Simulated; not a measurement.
**BiOBr (P4/nmm): the gap under strain at three levels**

Does the cheap functional get the change of gap under strain right for BiOBr (P4/nmm)?

Program: an electronic-structure code. Level of theory: a semilocal functional, HSE06 and G0W0, plane waves, PAW. Results are calculated unless marked as measured.

The database entry behind the starting cell differs from later determinations by our own check (0.1 to 0.3 % short, probably kX units), so it need not match the best structure at ambient conditions.

## (1) The structure

Symmetry: P4/nmm, No. 129, tetragonal system. The conventional cell has a = 3.916 Å, b = 3.916 Å, c = 8.077 Å, α = 90.00°, β = 90.00°, γ = 90.00°. Bi has 4 O at 2.32 Å and 4 Br at 3.18 Å nearest. Nearest to Br lie 4 Bi at 3.18 Å. O has 4 Bi at 2.32 Å nearest. Farther neighbours and most contacts between anions are not listed.

The start is a cell from the Crystallography Open Database. Spin-orbit coupling is left out unless a step names it. The default PAW set here is soft_2. Its files were made with PBE.

## (2) Unstrained: relaxing the ions

Gaps follow bond lengths, so the structure is brought to rest first.

This step: DFT, r2SCAN, plane waves, PAW.

input.yaml reads:

```yaml
crystal:
  lattice:
    - [3.916, 0.0, 0.0]
    - [0.0, 3.916, 0.0]
    - [0.0, 0.0, 8.077]
  atoms:
    - { symbol: Bi, position: [0.0, 0.5, 0.154] }
    - { symbol: Bi, position: [0.5, 0.0, 0.846] }
    - { symbol: Br, position: [0.0, 0.5, 0.653] }
    - { symbol: Br, position: [0.5, 0.0, 0.347] }
    - { symbol: O, position: [0.0, 0.0, 0.0] }
    - { symbol: O, position: [0.5, 0.5, 0.0] }
kpoints:
  mp_grid: { grid: [6, 6, 4] }
hamiltonian:
  xc: r2scan
scf:
  occupations: { method: fermi_dirac, width: 0.02 }
relax:
  f_tol: 0.01
output:
  write_density: true
  write_potential: true
  elf: true
  volumetric_format: npy
```

Command:

```
$ dft run input.yaml --threads 3 --pin off --max-ram 92160MiB --backend cuda --events-out ev --progress --plain --runs-dir out --devices 1 --max-vram 13GiB
```

Numbers of over 12 decimals in the logs are rounded to 6 here.

The log of the run:

```text
GPUs: using 1 of 1 available (devices: 1).
Engine: dft, x86_64-unknown-linux-gnu
Pseudopotentials: kind: paw
Pseudopotential: Bi, paw, valence charge 15, recommended cutoff 500 eV (meta_gga), Bi.paw
Pseudopotential: Br, paw, valence charge 7, recommended cutoff 500 eV (meta_gga), Br.paw
Pseudopotential: O, paw, valence charge 6, recommended cutoff 500 eV (meta_gga), O.paw
Functional definition: r2SCAN
  parameter k0 = 0.174
  parameter k1 = 0.065
  parameter a1 = 4.9479
  exchange = r2scan_x(k0 = k0, k1 = k1, a1 = a1)
  correlation = r2scan_c
device memory: the entry about to start is reckoned to put 2.3 GiB on a device that reports 61.6 GiB free (of which the cap on the GPU budget leaves the run 13.0 GiB)
GPU FFT provider: cuFFT
GPU libraries: cuBLAS 13.8.2, cuFFT 12.4.0, cuSOLVER 12.3.4
Crystal: 6 atoms, lattice volume = 123.861 Å³
Basis set: ecut = 500 eV, 3133 PW (Γ), exchange–correlation on 120×120×240 points (64 copies of the dense FFT grid, shifted against one another)
Bands: 34, of which v1, the nominal top of the filled ones, is band 28 counted from 1 (27 counted from 0)
Symmetry: 16 space group operations
Space group: P4/nmm (ITA 129), of the structure as read, at distance tolerance 5.0e-5 Å
k-points: 30 of 144
Non-local potential: Bi, projectors of the file, l = 0: 2, l = 1: 2, l = 2: 2, l = 3: 2
Non-local potential: Br, projectors of the file, l = 0: 2, l = 1: 2, l = 2: 2
Non-local potential: O, projectors of the file, l = 0: 2, l = 1: 2, l = 2: 1
PAW form: soft (Blöchl's): semilocal exchange-correlation on the pseudo side does not see the compensation charge
PAW frozen core: Bi, regenerated for the run's functional (the file was generated under x = pbe(κ = 0.804, μ = 0.219515), c = pbe(β = 0.066725))
PAW frozen core: Br, regenerated for the run's functional (the file was generated under x = pbe(κ = 0.804, μ = 0.219515), c = pbe(β = 0.066725))
PAW frozen core: O, regenerated for the run's functional (the file was generated under x = pbe(κ = 0.804, μ = 0.219515), c = pbe(β = 0.066725))
PAW one-centre angular grid: Bi, 590 points (default); XC on 160 Gauss nodes
PAW one-centre angular grid: Br, 302 points (default); XC on 160 Gauss nodes
PAW one-centre angular grid: O, 302 points (default); XC on 160 Gauss nodes
Initial density: superposition of atomic densities (neutral atoms: chi_scale 0, normalization atom), corrected by the library's trained network
Initial wavefunctions: pseudopotential atomic-orbital guess
GPU buffer pool allocated for 54000 grid points (all kernels)
GPU transforms: local potential and band sums: pruned to the plane-wave sphere, on 30×30×60
Functional: x = r2scan, c = r2scan; τ floored in thin density (d = 2e-4 eV/Å³)
[...]
device memory: the entry about to start is reckoned to put 2.2 GiB (of the 2.3 GiB reckoned in all, the device holds 0.1 GiB already) on a device that reports 63.2 GiB free (of which the cap on the GPU budget leaves the run 13.0 GiB)
GPU FFT provider: cuFFT
GPU libraries: cuBLAS 13.8.2, cuFFT 12.4.0, cuSOLVER 12.3.4
GPU buffer pool allocated for 54000 grid points (all kernels)
GPU transforms: local potential and band sums: pruned to the plane-wave sphere, on 30×30×60
[...]
SCF 5 converged in 2 iterations: F = -31547.214415 eV  dr2 = 2.07e-8
device memory: the entry about to start is reckoned to put 2.4 GiB (of the 2.5 GiB reckoned in all, the device holds 0.1 GiB already) on a device that reports 62.5 GiB free (of which the cap on the GPU budget leaves the run 13.0 GiB)
NSCF: frozen V_eff on 30 k-points, pencils in batches of 32, up to order 136
[...]
SCF converged after 2 iterations
Free energy (F): -31547.214415 eV
Harris-Foulkes:  -31547.214415 eV  (|F-HF|=8.90e-9)
Internal energy: -31547.214415 eV  (E = F + TS)
E sigma→0 (E₀):  -31547.214415 eV
Fermi energy:    8.605057 eV
--- Per-component energies (eV) ---
  E_band       = -263.695701
  E_kinetic    = 1222.178200
  E_local      = -5466.991133  (includes V_loc(G=0)·N_el)
  E_nonlocal   = 1366.902990
  E_hartree    = 2005.937659
  E_xc         = -933.638289
  E_vxc        = -756.340645  (∫ρ·V_xc dr)
  E_paw        = -26237.222570  (= ΣΔE_a)
  E_vpaw       = -686.917263  (= ΣTr[D̂ρ^β])
  E_aug_tail   = 0.001287  (compensation charges beyond the density's cutoff)
  E_vtau       = 45.592088  (kinetic-family band-sum trace: ∫τ·v_τ [+ j·A + Jᵃ·Aᵃ] dr)
  E_ewald      = -3505.753386
  E_core_change = 1.370825  (= ΣΔE_core)
  E_smearing   = -0.000000  (= −TS)
  E_closure    = 0.000000  (closes the sum)
  Σ components = -31547.214415   (vs F -31547.214415, Δ=0.00e0)
--- Forces (eV/Å), atoms counted from 1 ---
  atom   1  Bi     0.00000000     0.00000000     0.00355895
  atom   2  Bi    -0.00000000     0.00000000    -0.00355895
  atom   3  Br    -0.00000000     0.00000000     0.00013601
  atom   4  Br     0.00000000     0.00000000    -0.00013601
  atom   5  O      0.00000000     0.00000000    -0.00000000
  atom   6  O     -0.00000000     0.00000000     0.00000000
  max |Σ_I F_I| component: 4.61e-19 eV/Å
--- Band table (eV; the first three rows and the last of 30) ---
  k-point 0: bands = [... 24 lower, 6.1901, 6.4353, 6.4353, 6.6356, 10.1355, 11.0019, 12.7789, 12.7789, ... 2 higher]
  k-point 1: bands = [... 24 lower, 6.2498, 6.6187, 6.6187, 6.8845, 9.9953, 10.6886, 12.6952, 12.6952, ... 2 higher]
  k-point 2: bands = [... 24 lower, 6.3363, 6.7380, 6.7380, 7.1226, 9.8836, 10.3468, 12.6149, 12.6149, ... 2 higher]
  k-point 29: bands = [... 24 lower, 6.1269, 6.1269, 6.1885, 6.1885, 11.8293, 11.8293, 13.1558, 13.1558, ... 2 higher]
--- Relaxed structure (4 steps of the walk, 4 accepted, 0 SCFs on fresh bases) ---
  F+E_penalty+E_count = -31547.21441501 eV   max|allowed force component| = 3.641e-3 eV/Å
  atoms:
    - { symbol: Bi, position: [0, 0.500000, 0.154040] }
    - { symbol: Bi, position: [0.500000, 0, 0.845960] }
    - { symbol: Br, position: [0, 0.500000, 0.655262] }
    - { symbol: Br, position: [0.500000, 0, 0.344738] }
    - { symbol: O, position: [0, 0, 0] }
    - { symbol: O, position: [0.500000, 0.500000, 0] }
```

Elapsed: 16 s, on 1 × NVIDIA H100 80GB HBM3 (shared by 6 runs) with 3 threads of AMD EPYC 7R13 (Zen 3), shared host; peak memory 1.1 GiB; 8.1 s of CPU time.

Step by step:

```csv
step,energy less that of the first step (eV),largest force component (eV/Å)
1,0.0000,0.0905
2,-0.0008,0.0881
3,-0.0017,0.0038
4,-0.0017,0.0036
```

The run keeps the 16 symmetry operations that it works with, so distortions that break them were not tested.

The atoms that moved most (Å):

```csv
atom,dx,dy,dz,length
Br3,0.000,0.000,0.018,0.018
Br4,0.000,0.000,-0.018,0.018
```

Final coordinates:

```xyz
6
Lattice="3.9160 0.0000 0.0000 0.0000 3.9160 0.0000 0.0000 0.0000 8.0770" Properties=species:S:1:pos:R:3 pbc="T T T"
Bi    0.0000    1.9580    1.2442
Bi    1.9580    0.0000    6.8328
Br    0.0000    1.9580    5.2925
Br    1.9580    0.0000    2.7845
O     0.0000    0.0000    0.0000
O     1.9580    1.9580    0.0000
```

## (3) Unstrained: r2SCAN

The meta-GGA depends on the orbitals through the kinetic-energy density, which usually opens the gap somewhat.

input.yaml reads:

```yaml
crystal:
  lattice:
    - [3.916, 0.0, 0.0]
    - [0.0, 3.916, 0.0]
    - [0.0, 0.0, 8.077]
  atoms:
    - { symbol: Bi, position: [0.0, 0.5, 0.1540396362] }
    - { symbol: Bi, position: [0.5, 0.0, 0.8459603638] }
    - { symbol: Br, position: [0.0, 0.5, 0.6552617623] }
    - { symbol: Br, position: [0.5, 0.0, 0.3447382377] }
    - { symbol: O, position: [0.0, 0.0, 0.0] }
    - { symbol: O, position: [0.5, 0.5, 0.0] }
kpoints:
  mp_grid: { grid: [6, 6, 4] }
  band_path:
    path:
      - [0.0, 0.0, 0.0]
      - [0.0, 0.5, 0.0]
      - [0.5, 0.5, 0.0]
      - [0.0, 0.0, 0.5]
      - [0.0, 0.5, 0.5]
      - [0.5, 0.5, 0.5]
      - [0.0, 0.4, 0.5]
    npoints: 1
hamiltonian:
  xc: r2scan
scf:
  occupations: { method: fermi_dirac, width: 0.02 }
  n_extra_bands: 6
output:
  eigenvalues: true
  forces: true
  stress: true
```

The log of the run:

```text
[...]
GPUs: using 1 of 1 available (devices: 1).
[...]
GPU FFT provider: cuFFT
GPU libraries: cuBLAS 13.8.2, cuFFT 12.4.0, cuSOLVER 12.3.4
Crystal: 6 atoms, lattice volume = 123.861 Å³
Basis set: ecut = 500 eV, 3133 PW (Γ), exchange–correlation on 120×120×240 points (64 copies of the dense FFT grid, shifted against one another)
Bands: 34, of which v1, the nominal top of the filled ones, is band 28 counted from 1 (27 counted from 0)
Symmetry: 16 space group operations
[...]
k-points: 30 of 144
[...]
GPU buffer pool allocated for 54000 grid points (all kernels)
[...]
SCF iter   1: F=—  HF=-31547.144426 eV  |F-HF|=—  |Δ(HF+E_count)|=         —  Δρ=6.43e-3  dr2=6.26e-2  dr2_τ=1.23e-1  ethr=1.77e-3  ⟨swp⟩=7.9  Hψ=4749  notcnv=0
[...]
SCF iter   7: F=-31547.214415 eV  HF=-31547.214415 eV  |F-HF|=2.12e-9  |Δ(HF+E_count)|=   1.93e-7  Δρ=3.54e-6  dr2=1.63e-8  dr2_τ=8.32e-10  ethr=1.79e-10  ⟨swp⟩=10.4  Hψ=5102  notcnv=0
SCF 1 converged in 7 iterations: F = -31547.214415 eV  dr2 = 1.63e-8
[...]
NSCF: frozen V_eff on 7 k-points
SCF converged after 7 iterations
Free energy (F): -31547.214415 eV
[...]
Internal energy: -31547.214415 eV  (E = F + TS)
E sigma→0 (E₀):  -31547.214415 eV
Fermi energy:    8.605065 eV
[...]
--- Forces (eV/Å), atoms counted from 1 ---
  atom   1  Bi     0.00000000     0.00000000     0.00340032
  atom   2  Bi    -0.00000000     0.00000000    -0.00340032
  atom   3  Br    -0.00000000     0.00000000     0.00014385
  atom   4  Br     0.00000000     0.00000000    -0.00014385
  atom   5  O      0.00000000     0.00000000     0.00000000
  atom   6  O     -0.00000000     0.00000000     0.00000000
  max |Σ_I F_I| component: 2.78e-17 eV/Å
--- Stress (GPa, compression-positive) ---
        1.628955       0.000000      -0.000000
        0.000000       1.628955       0.000000
       -0.000000       0.000000       1.641772
  P = ⅓ Tr σ = 1.6332 GPa (16.332 kbar)
--- Band table (eV; the first three rows and the last of 30) ---
  k-point 0: bands = [... 24 lower, 6.1901, 6.4354, 6.4354, 6.6356, 10.1355, 11.0018, 12.7789, 12.7789, ... 2 higher]
  k-point 1: bands = [... 24 lower, 6.2499, 6.6187, 6.6187, 6.8845, 9.9953, 10.6886, 12.6952, 12.6952, ... 2 higher]
  k-point 2: bands = [... 24 lower, 6.3363, 6.7380, 6.7380, 7.1226, 9.8836, 10.3468, 12.6149, 12.6149, ... 2 higher]
  k-point 29: bands = [... 24 lower, 6.1269, 6.1269, 6.1885, 6.1885, 11.8294, 11.8294, 13.1557, 13.1557, ... 2 higher]
```

Run time: 10 s. Hardware: 1 × NVIDIA H100 80GB HBM3 (shared by 6 runs) with 3 threads; peak memory 1.1 GiB; 6.3 s of CPU time.

Reading the cycles: dr2 is the Hartree energy of the density residual (eV), the measure of convergence; HF is the Harris–Foulkes estimate of the energy, which meets the free energy F at convergence.

Numbers from this step:

```
pressure             : 1.633 GPa
gap                  : 2.538 eV
valence top at       : k = (0.000, 0.400, 0.500)
conduction bottom at : Z
least direct gap     : 2.761 eV
```

The gap is indirect, with the least direct gap 0.22 eV higher.

## (4) Unstrained: G0W0

Now the one-shot GW correction: screening in the RPA, then the self-energy of the levels asked for.

This step: G0W0 on r2SCAN, plane waves, PAW.

input.yaml, the sections that differ from step 3:

```yaml
kpoints:
  mp_grid: { grid: [4, 4, 2] }
scf:
  occupations: { method: fixed }
gw:
  n_empty_bands: 465
  ecut_chi: 140
  qp_bands: [v2, c2]
  qp_kpoints: band_edges
  screening: { model: contour_deformation }
# crystal, hamiltonian: as in step 3
# output: removed
```

The log of the run:

```text
GPUs: using 1 of 1 available (devices: 1).
[...]
GPU FFT provider: cuFFT
GPU libraries: cuBLAS 13.8.2, cuFFT 12.4.0, cuSOLVER 12.3.4
Crystal: 6 atoms, lattice volume = 123.861 Å³
Basis set: ecut = 500 eV, 3133 PW (Γ), exchange–correlation on 120×120×240 points (64 copies of the dense FFT grid, shifted against one another)
Bands: 34, of which v1, the nominal top of the filled ones, is band 28 counted from 1 (27 counted from 0)
Symmetry: 16 space group operations
[...]
k-points: 12 of 32
[...]
GPU buffer pool allocated for 54000 grid points (all kernels)
[...]
SCF iter   1: F=—  HF=-31547.136801 eV  |F-HF|=—  |Δ(HF+E_count)|=         —  Δρ=6.49e-3  dr2=6.40e-2  dr2_τ=1.23e-1  ethr=1.77e-3  ⟨swp⟩=5.1  Hψ=1514  notcnv=0  defer=46
[...]
SCF iter   7: F=-31547.206471 eV  HF=-31547.206470 eV  |F-HF|=7.77e-9  |Δ(HF+E_count)|=   2.14e-7  Δρ=3.03e-6  dr2=1.09e-8  dr2_τ=5.49e-10  ethr=1.79e-10  ⟨swp⟩=9.6  Hψ=1674  notcnv=0
SCF 1 converged in 7 iterations: F = -31547.206471 eV  dr2 = 1.09e-8
[...]
G₀W₀ screening: q 1/12
[... further progress lines ...]
SCF converged after 7 iterations
Free energy (F): -31547.206471 eV
[...]
Internal energy: -31547.206471 eV  (E = F + TS)
E sigma→0 (E₀):  -31547.206471 eV
Fermi energy:    7.220670 eV
[...]
--- Band table (eV; the first three rows and the last of 12) ---
  k-point 0: bands = [... 24 lower, 6.1935, 6.4384, 6.4384, 6.6375, 10.1342, 11.0011, 12.7782, 12.7782, ... 2 higher]
  k-point 1: bands = [... 24 lower, 6.3354, 6.7415, 6.7415, 7.1252, 9.8825, 10.3455, 12.6140, 12.6140, ... 2 higher]
  k-point 2: bands = [... 24 lower, 6.5878, 6.7889, 6.9196, 7.1362, 11.7172, 11.9753, 12.0552, 12.5162, ... 2 higher]
  k-point 11: bands = [... 24 lower, 6.1296, 6.1296, 6.1869, 6.1869, 11.8293, 11.8293, 13.1547, 13.1547, ... 2 higher]
--- G₀W₀: contour deformation, 6 samples at zero and on the imaginary axis and 1 off it, 32 q-points, 465 empty bands' worth ---
  eigenvalues of the whole cell's RPA ε∞ on this k-mesh (on a slab, of 1 + 4πα/V) = 4.5865, 6.1795, 6.1795; static W/v taken at q = 0 is 0.176787
  bands read: the sum over 493 bands ends inside a degenerate multiplet in 6 slots, whose members it reads at an even weight; the widest, k=4: bands 493 to 494 (counted from 1) at 1/2 each
  gw.qp_kpoints: band_edges: 10 of 12 stored k-points solved, in 1 pass; an edge of the gap read off the rows below is read off those points alone
    valence top: of the k-points left out ik 8 came nearest to being solved in a further pass, in band 28 (counted from 1, as in the quasiparticle table): it holds the edge there only if its correction is more favourable than any solved in that band by at least 0.882 eV; those differ by 0.254 eV
    conduction bottom: of the k-points left out ik 8 came nearest to being solved in a further pass, in band 30 (counted from 1, as in the quasiparticle table): it holds the edge there only if its correction is more favourable than any solved in that band by at least 1.879 eV; those differ by 0.225 eV
    ik  band        ε_KS         Σx   Σc(E_QP)       V_xc       Z   E_QP_lin       E_QP  E_QP is
     0    27      6.4384   -19.7396     2.5606   -16.5268  0.7658     5.7791     5.7862  root
     0    28      6.6375   -19.0149     2.1131   -16.1647  0.7750     5.8917     5.9004  root
     0    29     10.1342   -10.1847    -3.6808   -14.1136  0.8176    10.3829    10.3823  root
     0    30     11.0011   -10.3486    -3.6627   -14.2716  0.8115    11.2620    11.2614  root
     1    27      6.7415   -20.0938     2.5224   -16.9175  0.7682     6.0808     6.0876  root
     1    28      7.1252   -19.9671     2.1622   -17.1004  0.7765     6.4133     6.4207  root
     1    29      9.8825    -9.4679    -3.5469   -13.2220  0.8201    10.0901    10.0897  root
     1    30     10.3455    -9.2747    -3.7767   -13.2331  0.8216    10.5274    10.5271  root
[...]
10    27      6.4623   -20.0124     2.6732   -16.6528  0.7641     5.7677     5.7758  root
    10    28      6.4623   -20.0124     2.6732   -16.6528  0.7641     5.7677     5.7758  root
    10    29     11.1703   -10.1754    -3.6342   -14.0802  0.8146    11.4416    11.4409  root
    10    30     11.1703   -10.1754    -3.6342   -14.0802  0.8146    11.4416    11.4409  root
```

It took 19 s on 1 × NVIDIA H100 80GB HBM3 (shared by 6 runs) with 3 threads; peak memory 1.9 GiB.

Numbers from this step:

* bands summed: 493
* RPA ε∞ on this mesh (eigenvalues): 4.586, 6.180, 6.180
* plane waves in the screening matrix: 483
* q-points in the mesh: 32
* G0W0 gap on the mesh: 3.362 eV
* k of the valence top: 0, -0.5, -0.5
* k of the conduction bottom: 0, 0, -0.5
* starting gap on the mesh: 2.662 eV
* Z at the valence top: 0.7737
* Z at the conduction bottom: 0.8201
* least direct G0W0 gap on the computed points: 3.669 eV

The gap on the mesh goes from 2.66 eV to 3.36 eV, a correction of +0.70 eV. Between the two edge states, bare exchange in place of the xc potential would open the gap by 6.55 eV, and correlation takes back 5.85 eV. The start differs from the 2.54 eV found before because this mesh misses an edge.

## (5) Unstrained: HSE06

The screened hybrid is the usual rung above semilocal functionals: a quarter of exact exchange, cut off beyond a few ångström.

This step: DFT, HSE06, plane waves, PAW.

input.yaml: that of step 4 with these lines changed.

```diff
@@ -14,11 +14,18 @@
   mp_grid: { grid: [4, 4, 2] }
+  band_path:
+    path:
+      - [0.0, 0.0, 0.0]
+      - [0.0, 0.5, 0.0]
+      - [0.5, 0.5, 0.0]
+      - [0.0, 0.0, 0.5]
+      - [0.0, 0.5, 0.5]
+      - [0.5, 0.5, 0.5]
+      - [0.0, 0.4, 0.5]
+    npoints: 1
 hamiltonian:
-  xc: r2scan
+  xc: hse06
 scf:
   occupations: { method: fixed }
-gw:
-  n_empty_bands: 465
-  ecut_chi: 140
-  qp_bands: [v2, c2]
-  qp_kpoints: band_edges
-  screening: { model: contour_deformation }
+  n_extra_bands: 6
+output:
+  eigenvalues: true
```

The log of the run:

```text
[...]
GPUs: using 1 of 1 available (devices: 1).
[...]
davidson cushion auto → on  (no smearing: the cushion is to keep the highest requested band from converging to the state above it; pin scf.eigensolver.cushion to override)
[...]
GPU FFT provider: cuFFT
GPU libraries: cuBLAS 13.8.2, cuFFT 12.4.0, cuSOLVER 12.3.4
Crystal: 6 atoms, lattice volume = 123.861 Å³
Basis set: ecut = 420 eV, 2419 PW (Γ)
Bands: 34, of which v1, the nominal top of the filled ones, is band 28 counted from 1 (27 counted from 0)
Symmetry: 16 space group operations
[...]
k-points: 12 of 32
[...]
GPU buffer pool allocated for 39366 grid points (all kernels)
[...]
SCF iter   1: F=—  HF=-31495.986495 eV  |F-HF|=—  |Δ(HF+E_count)|=         —  Δρ=2.02e-3  dr2=9.19e-3  ethr=1.77e-3  ⟨swp⟩=6.0  Hψ=1764  notcnv=0
[...]
hybrid outer 2: dexx = +1.021e-6 eV, tail = 4.50e-8 eV, Δε = 3.29e-3 eV (about 9.76e-5 eV left of the loop's levels)
[...]
hybrid SCF converged: 2 outer / 11 inner (+4 warm-up), last move |dexx| = 1.02e-6 eV, tail = 4.50e-8 eV
Stability not checked: this state was not tested for a lower state beside it, because the functional holds exact exchange (a hybrid, or Hartree-Fock), whose exchange loop this test does not read (fock_operator; see scf.lower_state_search)
Free energy (F): -31506.447402 eV
Frozen-core exchange: fock
[...]
Internal energy: -31506.447402 eV  (E = F + TS)
E sigma→0 (E₀):  -31506.447402 eV
Fermi energy:    6.824813 eV
[...]
--- Band table (eV; the first three rows and the last of 12) ---
  k-point 0: bands = [... 24 lower, 5.7090, 5.9751, 5.9751, 6.2024, 10.2601, 11.1635, 12.9919, 12.9919, ... 2 higher]
  k-point 1: bands = [... 24 lower, 5.7827, 6.2939, 6.2939, 6.7159, 9.9990, 10.4560, 12.8183, 12.8183, ... 2 higher]
  k-point 2: bands = [... 24 lower, 6.1401, 6.3707, 6.4420, 6.7404, 11.8908, 12.1963, 12.2283, 12.7169, ... 2 higher]
  k-point 11: bands = [... 24 lower, 5.5285, 5.5285, 5.6248, 5.6248, 11.9877, 11.9877, 13.4354, 13.4354, ... 2 higher]
```

It took 18 s on 1 × NVIDIA H100 80GB HBM3 (shared by 6 runs) with 3 threads; peak memory 1.3 GiB.

Numbers from this step:

* gap: 3.027 eV
* valence top at: k = (0.000, 0.400, 0.500)
* conduction bottom at: Z
* least direct gap: 3.283 eV
* exact-exchange fraction: 0.25

The gap stands +0.49 eV against r2SCAN.

(Part 1 of 4 ends here.)

[Paths, hosts, dates, memory and timing lines, banners, echoed tables and standing remarks are left out of the program output.]

[Logs are printed without paths, hosts, clocks, repeated set-up lines and the standing remarks that a program may print on its own settings, such as how far it seeks lower states.]

[Runs of the session that timed out or met a known fault of the program may be left out.]

[Cells called generated may have been cut or substituted from an entry of the Crystallography Open Database or the Materials Project.]

[Hosts, paths, dates, database ids (printed as entryN), source tags and the programs' standing remarks are cut or masked in the printed files.]
